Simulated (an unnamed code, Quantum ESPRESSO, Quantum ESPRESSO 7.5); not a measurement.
# STM maps of GaP(110), 5 layers

Wanted: constant-height and constant-current maps of GaP(110), 5 layers.

Method: plane-wave DFT, PBE, GBRV ultrasoft pseudopotentials (geometry and cross-check by the unnamed code with PAW datasets; geometry under PBE), in Quantum ESPRESSO 7.5.

## (1) Set-up

The cell holds 10 atoms: 5 Ga and 5 P. Its edges and angles: a = 5.510 Å, b = 3.896 Å, c = 23.792 Å, α = 90.0°, β = 90.0°, γ = 90.0°. It derives from GaP. Vacuum lies along c.

## (2) Geometry from the unnamed code

The geometry comes first, from a plane-wave PAW code, so that the later runs on this slab share one structure.

The input, input.yaml:

```yaml
crystal:
  lattice:
    - [5.51, 0.0, 0.0]
    - [0.0, 3.8961583643, 0.0]
    - [0.0, 0.0, 23.7923167287]
  atoms:
    - { symbol: Ga, position: [0.0, 0.0, 0.3362430019] }
    - { symbol: P, position: [0.25, 0.5, 0.3362430019] }
    - { symbol: Ga, position: [0.5, 0.5, 0.418121501] }
    - { symbol: P, position: [0.75, 0.0, 0.418121501] }
    - { symbol: Ga, position: [0.0, 0.0, 0.5] }
    - { symbol: P, position: [0.25, 0.5, 0.5] }
    - { symbol: Ga, position: [0.5, 0.5, 0.581878499] }
    - { symbol: P, position: [0.75, 0.0, 0.581878499] }
    - { symbol: Ga, position: [0.0, 0.0, 0.6637569981] }
    - { symbol: P, position: [0.25, 0.5, 0.6637569981] }
kpoints:
  mp_grid: { grid: [4, 6, 1] }
hamiltonian:
  xc: pbe
scf:
  occupations: { method: fermi_dirac, width: 0.05 }
  convergence: { dr2_threshold: 1.0e-08 }
relax:
  f_tol: 0.02
  constraints: [{ sites: [4, 5] }]
output:
  write_potential: true
  write_density: true
  volumetric_format: npy
```

On the command line:

```console
$ dft run input.yaml --threads 8 --pin off --max-ram 16384MiB --backend cpu --events-out ev --progress --plain --runs-dir out
```

Numbers of over 12 decimals in the logs are rounded to 6 here.

The program printed:

```text
Engine: dft, aarch64-unknown-linux-gnu
Pseudopotentials: kind: paw
Pseudopotential: Ga, paw, valence charge 13, recommended cutoff 420 eV (normal), Ga.paw
Pseudopotential: P, paw, valence charge 5, recommended cutoff 420 eV (normal), P.paw
Functional definition: PBE
  parameter kappa = 0.804
  parameter beta = 0.066725
  exchange = pbe_x(kappa = kappa, mu = beta*pi^2/3)
  correlation = pbe_c(beta = beta)
Crystal: 10 atoms, lattice volume = 510.769 Å³
Basis set: ecut = 420 eV, 10021 PW (Γ), exchange–correlation on 80×54×320 points (8 copies of the dense FFT grid, shifted against one another)
Bands: 55, of which v1, the nominal top of the filled ones, is band 45 counted from 1 (44 counted from 0)
Symmetry: 4 space group operations
Space group: Pmm2 (ITA 25), of the structure as read, at distance tolerance 8.0e-5 Å
k-points: 12 of 24 (time reversal used)
Non-local potential: Ga, projectors of the file, l = 0: 2, l = 1: 2, l = 2: 3, l = 3: 1
Non-local potential: P, projectors of the file, l = 0: 2, l = 1: 2, l = 2: 2
PAW form: soft (Blöchl's): semilocal exchange-correlation on the pseudo side does not see the compensation charge
PAW one-centre angular grid: Ga, 590 points (default); XC on 64 Gauss nodes
PAW one-centre angular grid: P, 110 points (default); XC on 64 Gauss nodes
Initial density: superposition of atomic densities (neutral atoms: chi_scale 0, normalization atom), corrected by the library's trained network
Initial wavefunctions: pseudopotential atomic-orbital guess
Functional: x = pbe(κ = 0.804, μ = 0.219515), c = pbe(β = 0.066725)
SCF iter   1: F=—  HF=-22694.371853 eV  |F-HF|=—  |Δ(HF+E_count)|=         —  Δρ=2.28e-3  dr2=6.11e-2  ethr=1.77e-3  ⟨swp⟩=8.9  Hψ=3244  notcnv=0  defer=13
preconditioner: auto → LDOS  [insulator: Δε(μ)=0.252 eV  Ē_g=13.332 eV  σ=0.050 eV  W_gap=0.78  n_scr=70 (ndim 8)  ℏωp=15.6 eV  f_vac=0.535  D(μ)=0.58/eV (n_scr^D=2)  ε∞_Penn≈2.4  β→1.0]
SCF iter   2: F=—  HF=-22694.364829 eV  |F-HF|=—  |Δ(HF+E_count)|=   7.02e-3  Δρ=1.71e-3  dr2=1.77e-2  ethr=6.79e-5  ⟨swp⟩=3.0  Hψ=1461  notcnv=0  defer=30
SCF iter   3: F=—  HF=-22694.358739 eV  |F-HF|=—  |Δ(HF+E_count)|=   6.09e-3  Δρ=5.94e-4  dr2=2.63e-3  ethr=1.97e-5  ⟨swp⟩=2.0  Hψ=1260  notcnv=0  defer=30
SCF iter   4: F=—  HF=-22694.357301 eV  |F-HF|=—  |Δ(HF+E_count)|=   1.44e-3  Δρ=1.10e-4  dr2=1.37e-4  ethr=2.93e-6  ⟨swp⟩=2.0  Hψ=1171  notcnv=0  defer=30
SCF iter   5: F=—  HF=-22694.357305 eV  |F-HF|=—  |Δ(HF+E_count)|=   4.04e-6  Δρ=3.77e-5  dr2=1.15e-5  ethr=1.53e-7  ⟨swp⟩=2.6  Hψ=1151  notcnv=0  defer=30
SCF iter   6: F=—  HF=-22694.357289 eV  |F-HF|=—  |Δ(HF+E_count)|=   1.67e-5  Δρ=1.10e-5  dr2=1.16e-6  ethr=1.27e-8  ⟨swp⟩=2.0  Hψ=1130  notcnv=0  defer=30
SCF iter   7: F=—  HF=-22694.357312 eV  |F-HF|=—  |Δ(HF+E_count)|=   2.31e-5  Δρ=4.44e-6  dr2=9.27e-8  ethr=1.28e-9  ⟨swp⟩=2.0  Hψ=1183  notcnv=0  defer=30
SCF iter   8: F=—  HF=-22694.357312 eV  |F-HF|=—  |Δ(HF+E_count)|=   2.89e-7  Δρ=1.58e-6  dr2=1.38e-8  ethr=1.11e-11  ⟨swp⟩=10.2  Hψ=5079  notcnv=0
SCF iter   9: F=-22694.357312 eV  HF=-22694.357312 eV  |F-HF|=2.50e-9  |Δ(HF+E_count)|=   2.08e-8  Δρ=3.66e-7  dr2=7.47e-10  ethr=1.11e-11  ⟨swp⟩=8.8  Hψ=4609  notcnv=0
SCF 1 converged in 9 iterations: F = -22694.357312 eV  dr2 = 7.47e-10
  greatest PAW one-centre occupation: 0.995 electrons in one spin orbital (limit 2), on the Ga atom at site 0 (counted from 0), in its partial waves of l = 2
relax step   1: F+E_penalty+E_count = -22694.35731202 eV  Δ(F+E_penalty+E_count) = +0.000e0 eV  max|allowed force component| = 1.335e0 eV/Å  Δτ_max = 0.0000 Å  (9 SCF iters, accepted)
Initial density: handed on by an earlier stage of this run
Initial wavefunctions: those handed on with the density
iter 1 solved again at ethr=1.03e-4 eV; its pass at ethr=3.10e-3 eV (dr2=9.28e-2 eV) is discarded
SCF iter   1: F=—  HF=-22695.318461 eV  |F-HF|=—  |Δ(HF+E_count)|=         —  Δρ=6.25e-3  dr2=9.30e-2  ethr=1.03e-4  ⟨swp⟩=1.7  Hψ=2844  notcnv=0  defer=29
preconditioner: auto → Resta (q_TF=auto, 2.043 Å⁻¹)  ε∞=2.4  [insulator: Δε(μ)=0.796 eV  Ē_g=13.411 eV  σ=0.050 eV  W_gap=1.00  n_scr=70 (ndim 8)  ℏωp=15.6 eV  f_vac=0.541  D(μ)=0.00/eV (n_scr^D=0)  ε∞_Penn≈2.4  vacuum switching on, ρ_ref=1.3e-2 e/Å³]
SCF iter   2: F=—  HF=-22695.304940 eV  |F-HF|=—  |Δ(HF+E_count)|=   1.35e-2  Δρ=2.99e-3  dr2=2.07e-2  ethr=1.03e-4  ⟨swp⟩=2.0  Hψ=837  notcnv=0  defer=29
SCF iter   3: F=—  HF=-22695.305297 eV  |F-HF|=—  |Δ(HF+E_count)|=   3.57e-4  Δρ=4.69e-4  dr2=4.54e-3  ethr=2.30e-5  ⟨swp⟩=2.0  Hψ=878  notcnv=0  defer=29
SCF iter   4: F=—  HF=-22695.305011 eV  |F-HF|=—  |Δ(HF+E_count)|=   2.86e-4  Δρ=2.26e-4  dr2=1.35e-3  ethr=5.04e-6  ⟨swp⟩=2.5  Hψ=1031  notcnv=0  defer=29
SCF iter   5: F=—  HF=-22695.304899 eV  |F-HF|=—  |Δ(HF+E_count)|=   1.12e-4  Δρ=8.45e-5  dr2=4.63e-5  ethr=1.50e-6  ⟨swp⟩=2.0  Hψ=744  notcnv=0  defer=29
SCF iter   6: F=—  HF=-22695.304906 eV  |F-HF|=—  |Δ(HF+E_count)|=   7.09e-6  Δρ=2.67e-5  dr2=5.89e-6  ethr=5.14e-8  ⟨swp⟩=2.0  Hψ=1076  notcnv=0  defer=29
SCF iter   7: F=—  HF=-22695.304934 eV  |F-HF|=—  |Δ(HF+E_count)|=   2.86e-5  Δρ=9.45e-6  dr2=4.19e-7  ethr=6.54e-9  ⟨swp⟩=2.0  Hψ=1092  notcnv=0  defer=35
SCF iter   8: F=—  HF=-22695.304935 eV  |F-HF|=—  |Δ(HF+E_count)|=   2.81e-7  Δρ=2.54e-6  dr2=4.07e-8  ethr=4.65e-10  ⟨swp⟩=2.0  Hψ=1131  notcnv=0  defer=35
SCF iter   9: F=-22695.304935 eV  HF=-22695.304935 eV  |F-HF|=2.26e-9  |Δ(HF+E_count)|=   3.70e-8  Δρ=7.04e-7  dr2=3.46e-9  ethr=1.11e-11  ⟨swp⟩=9.8  Hψ=4691  notcnv=0
SCF 2 converged in 9 iterations: F = -22695.304935 eV  dr2 = 3.46e-9
  greatest PAW one-centre occupation: 0.995 electrons in one spin orbital (limit 2), on the Ga atom at site 8 (counted from 0), in its partial waves of l = 2
relax step   2: F+E_penalty+E_count = -22695.30493459 eV  Δ(F+E_penalty+E_count) = -9.476e-1 eV  max|allowed force component| = 9.846e-1 eV/Å  Δτ_max = 0.1949 Å  (9 SCF iters, accepted)
SCF iter   1: F=—  HF=-22695.689758 eV  |F-HF|=—  |Δ(HF+E_count)|=         —  Δρ=5.48e-3  dr2=6.78e-2  ethr=7.34e-4  ⟨swp⟩=5.5  Hψ=2303  notcnv=0  defer=23
preconditioner: auto → Resta (q_TF=auto, 2.043 Å⁻¹)  ε∞=2.3  [insulator: Δε(μ)=1.167 eV  Ē_g=13.437 eV  σ=0.050 eV  W_gap=1.00  n_scr=70 (ndim 8)  ℏωp=15.6 eV  f_vac=0.546  D(μ)=0.00/eV (n_scr^D=0)  ε∞_Penn≈2.3  vacuum switching on, ρ_ref=1.3e-2 e/Å³]
SCF iter   2: F=—  HF=-22695.682473 eV  |F-HF|=—  |Δ(HF+E_count)|=   7.28e-3  Δρ=2.61e-3  dr2=1.78e-2  ethr=7.54e-5  ⟨swp⟩=2.4  Hψ=1121  notcnv=0  defer=34
SCF iter   3: F=—  HF=-22695.684461 eV  |F-HF|=—  |Δ(HF+E_count)|=   1.99e-3  Δρ=5.95e-4  dr2=1.02e-2  ethr=1.98e-5  ⟨swp⟩=2.4  Hψ=1100  notcnv=0  defer=34
SCF iter   4: F=—  HF=-22695.683134 eV  |F-HF|=—  |Δ(HF+E_count)|=   1.33e-3  Δρ=2.10e-4  dr2=7.09e-4  ethr=1.14e-5  ⟨swp⟩=2.0  Hψ=741  notcnv=0  defer=34
SCF iter   5: F=—  HF=-22695.683157 eV  |F-HF|=—  |Δ(HF+E_count)|=   2.31e-5  Δρ=1.01e-4  dr2=4.65e-5  ethr=7.88e-7  ⟨swp⟩=2.3  Hψ=922  notcnv=0  defer=34
SCF iter   6: F=—  HF=-22695.683165 eV  |F-HF|=—  |Δ(HF+E_count)|=   7.99e-6  Δρ=2.87e-5  dr2=5.47e-6  ethr=5.17e-8  ⟨swp⟩=2.0  Hψ=1166  notcnv=0  defer=34
SCF iter   7: F=—  HF=-22695.683192 eV  |F-HF|=—  |Δ(HF+E_count)|=   2.66e-5  Δρ=9.04e-6  dr2=3.38e-7  ethr=6.08e-9  ⟨swp⟩=2.0  Hψ=1200  notcnv=0  defer=34
SCF iter   8: F=—  HF=-22695.683192 eV  |F-HF|=—  |Δ(HF+E_count)|=   4.17e-7  Δρ=3.15e-6  dr2=4.52e-8  ethr=3.76e-10  ⟨swp⟩=2.0  Hψ=1166  notcnv=0  defer=34
SCF iter   9: F=-22695.683192 eV  HF=-22695.683192 eV  |F-HF|=1.95e-9  |Δ(HF+E_count)|=   3.24e-8  Δρ=6.27e-7  dr2=2.52e-9  ethr=1.11e-11  ⟨swp⟩=9.6  Hψ=4719  notcnv=0
SCF 3 converged in 9 iterations: F = -22695.683192 eV  dr2 = 2.52e-9
relax step   3: F+E_penalty+E_count = -22695.68319244 eV  Δ(F+E_penalty+E_count) = -3.783e-1 eV  max|allowed force component| = 3.613e-1 eV/Å  Δτ_max = 0.1948 Å  (9 SCF iters, accepted)
[...]
relax step   4: F+E_penalty+E_count = -22695.75104812 eV  Δ(F+E_penalty+E_count) = -6.786e-2 eV  max|allowed force component| = 4.647e-2 eV/Å  Δτ_max = 0.2000 Å  (9 SCF iters, accepted)
[...]
relax step   5: F+E_penalty+E_count = -22695.75666187 eV  Δ(F+E_penalty+E_count) = -5.614e-3 eV  max|allowed force component| = 4.004e-2 eV/Å  Δτ_max = 0.0455 Å  (8 SCF iters, accepted)
SCF iter   1: F=—  HF=-22695.756989 eV  |F-HF|=—  |Δ(HF+E_count)|=         —  Δρ=2.69e-4  dr2=1.96e-4  ethr=2.05e-6  ⟨swp⟩=4.0  Hψ=1717  notcnv=0  defer=34
preconditioner: auto → Resta (q_TF=auto, 2.043 Å⁻¹)  ε∞=2.3  [insulator: Δε(μ)=1.063 eV  Ē_g=13.465 eV  σ=0.050 eV  W_gap=1.00  n_scr=70 (ndim 8)  ℏωp=15.6 eV  f_vac=0.549  D(μ)=0.00/eV (n_scr^D=0)  ε∞_Penn≈2.3  vacuum switching on, ρ_ref=1.3e-2 e/Å³]
SCF iter   2: F=—  HF=-22695.756968 eV  |F-HF|=—  |Δ(HF+E_count)|=   2.10e-5  Δρ=1.31e-4  dr2=5.33e-5  ethr=2.18e-7  ⟨swp⟩=2.0  Hψ=832  notcnv=0  defer=34
SCF iter   3: F=—  HF=-22695.756971 eV  |F-HF|=—  |Δ(HF+E_count)|=   3.01e-6  Δρ=5.83e-5  dr2=2.28e-5  ethr=5.92e-8  ⟨swp⟩=2.0  Hψ=743  notcnv=0  defer=34
SCF iter   4: F=—  HF=-22695.756971 eV  |F-HF|=—  |Δ(HF+E_count)|=   2.52e-7  Δρ=9.63e-6  dr2=1.13e-6  ethr=2.53e-8  ⟨swp⟩=2.0  Hψ=752  notcnv=0  defer=34
SCF iter   5: F=—  HF=-22695.756995 eV  |F-HF|=—  |Δ(HF+E_count)|=   2.39e-5  Δρ=3.14e-6  dr2=4.67e-8  ethr=1.26e-9  ⟨swp⟩=3.0  Hψ=918  notcnv=0  defer=34
SCF iter   6: F=-22695.756995 eV  HF=-22695.756995 eV  |F-HF|=8.01e-9  |Δ(HF+E_count)|=   2.50e-8  Δρ=1.30e-6  dr2=7.25e-9  ethr=1.11e-11  ⟨swp⟩=9.9  Hψ=5015  notcnv=0
SCF 6 converged in 6 iterations: F = -22695.756995 eV  dr2 = 7.25e-9
relax step   6: F+E_penalty+E_count = -22695.75699520 eV  Δ(F+E_penalty+E_count) = -3.333e-4 eV  max|allowed force component| = 9.780e-3 eV/Å  Δτ_max = 0.0054 Å  (6 SCF iters, accepted)
NSCF: frozen V_eff on 12 k-points
the band table was solved once a step of the walk had ended and its energy, with any forces and stress, was formed, with the checks that follow a solve (3612 applications of the Hamiltonian). They found nothing against the state; the energy, forces and stress were not computed again (output.eigenvalues in the input reference)
WARN: The output density's exchange-correlation potential varies sharply where the density is thin. Do not read a vacuum level from v_tot or v_xc, or from such a field of the output density. On a cell that repeats whose density bears no net charge and no dipole along the vacuum's axis use v_es (v_loc + v_h of the components); under efield.dipole_correction with no amplitude use v_es + v_field, which holds any externa [...]
SCF converged after 6 iterations
Free energy (F): -22695.756995 eV
Harris-Foulkes:  -22695.756995 eV  (|F-HF|=8.01e-9)
Internal energy: -22695.756993 eV  (E = F + TS)
E sigma→0 (E₀):  -22695.756994 eV
Entropy (-TS):   -0.000002 eV (-0.000 meV/atom)
Fermi energy:    0.066502 eV
--- Per-component energies (eV) ---
  E_band       = -950.218737
  E_kinetic    = 921.172669
  E_local      = -61964.100457  (includes V_loc(G=0)·N_el)
  E_nonlocal   = 2292.418868
  E_hartree    = 30240.074627
  E_xc         = -648.634693
  E_vxc        = -587.722539  (∫ρ·V_xc dr)
  E_paw        = -12789.969357  (= ΣΔE_a)
  E_vpaw       = -2092.125224  (= ΣTr[D̂ρ^β])
  E_aug_tail   = -0.000540  (compensation charges beyond the density's cutoff)
  E_ewald      = 19253.281891
  E_smearing   = -0.000002  (= −TS)
  E_closure    = 0.000000  (closes the sum)
  Σ components = -22695.756995   (vs F -22695.756995, Δ=0.00e0)
--- Forces (eV/Å), atoms counted from 1 ---
  atom   1  Ga    -0.00065540    -0.00000000     0.00160190
  atom   2  P      0.00120460     0.00000000     0.00756528
  atom   3  Ga     0.00005038     0.00000000    -0.00977963
  atom   4  P      0.00283814    -0.00000000     0.00076171
  atom   5  Ga    -0.12978522     0.00000000     0.00000000
  atom   6  P      0.12293936    -0.00000000     0.00000000
  atom   7  Ga     0.00005038     0.00000000     0.00977963
  atom   8  P      0.00283814    -0.00000000    -0.00076171
  atom   9  Ga    -0.00065540    -0.00000000    -0.00160190
  atom  10  P      0.00120460     0.00000000    -0.00756528
  max |Σ_I F_I| component: 2.96e-5 eV/Å
--- Band table (eV; the first three rows and the last of 12) ---
  k-point 0: bands = [... 41 lower, -0.8995, -0.8284, -0.7751, -0.4652, 1.2666, 1.3500, 1.7495, 2.0895, ... 6 higher]
  k-point 1: bands = [... 41 lower, -1.7344, -1.5389, -0.9999, -0.8808, 1.5916, 2.3167, 2.3302, 2.6854, ... 6 higher]
  k-point 2: bands = [... 41 lower, -2.1753, -1.8664, -1.5188, -1.0222, 1.2172, 1.2825, 2.0630, 2.0953, ... 6 higher]
  k-point 11: bands = [... 41 lower, -2.1143, -1.7993, -1.1455, -0.9631, 0.8994, 2.0147, 2.2300, 2.7781, ... 6 higher]
--- Relaxed structure (6 steps of the walk, 6 accepted, 0 SCFs on fresh bases) ---
  F+E_penalty+E_count = -22695.75699520 eV   max|allowed force component| = 9.780e-3 eV/Å
  atoms:
    - { symbol: Ga, position: [0.066477, -5.218749907507279e-18, 0.354029] }
    - { symbol: P, position: [0.274534, 0.500000, 0.328081] }
    - { symbol: Ga, position: [0.492876, 0.500000, 0.415483] }
    - { symbol: P, position: [0.743658, 4.978600296084631e-19, 0.418447] }
    - { symbol: Ga, position: [0.0, 0.0, 0.5] }
    - { symbol: P, position: [0.25, 0.500000, 0.5] }
    - { symbol: Ga, position: [0.492876, 0.500000, 0.584517] }
    - { symbol: P, position: [0.743658, 4.978600296084617e-19, 0.581553] }
    - { symbol: Ga, position: [0.066477, -5.218749907507283e-18, 0.645971] }
    - { symbol: P, position: [0.274534, 0.500000, 0.671919] }
```

Run time: 26 s. Hardware: 8 threads of Arm Neoverse V1, shared host; peak memory 1.4 GiB; 3.3 min of CPU time.

Relaxation path:

```csv
step,energy less that of the first step (eV),largest force component (eV/Å)
1,0.0000,1.3351
2,-0.9476,0.9846
3,-1.3259,0.3613
4,-1.3937,0.0465
5,-1.3993,0.0400
6,-1.3997,0.0098
```

The atoms that moved most (Å):

```csv
atom,dx,dy,dz,length
Ga9,0.366,0.000,-0.423,0.560
Ga1,0.366,0.000,0.423,0.560
P2,0.135,0.000,-0.194,0.237
P10,0.135,0.000,0.194,0.237
Ga3,-0.039,0.000,-0.063,0.074
Ga7,-0.039,0.000,0.063,0.074
P8,-0.035,0.000,-0.008,0.036
P4,-0.035,0.000,0.008,0.036
```

The relaxation lowers the energy by 140 meV an atom. Held were the atoms numbered 5 and 6; the forces quoted are those on the free ones.

Numbers from this step:

| Item | Value |
| --- | --- |
| free energy | -22695.7570 eV |
| Fermi energy | 0.06650 eV |
| gap by band count | 1.063 eV |
| symmetry operations | 4 |

[end of part 1 of 4]

[Logs are printed without paths, hosts, clocks, repeated set-up lines and the standing remarks that a program may print on its own settings, such as how far it seeks lower states.]

[Hosts, paths, dates, database ids (printed as entryN), source tags and the programs' standing remarks are cut or masked in the printed files.]

[Maps of the electrostatic potential energy from the unnamed code leave out the sawtooth potential of an applied field or a dipole correction, so their vacuum need not be flat; planar profiles and work functions include it.]
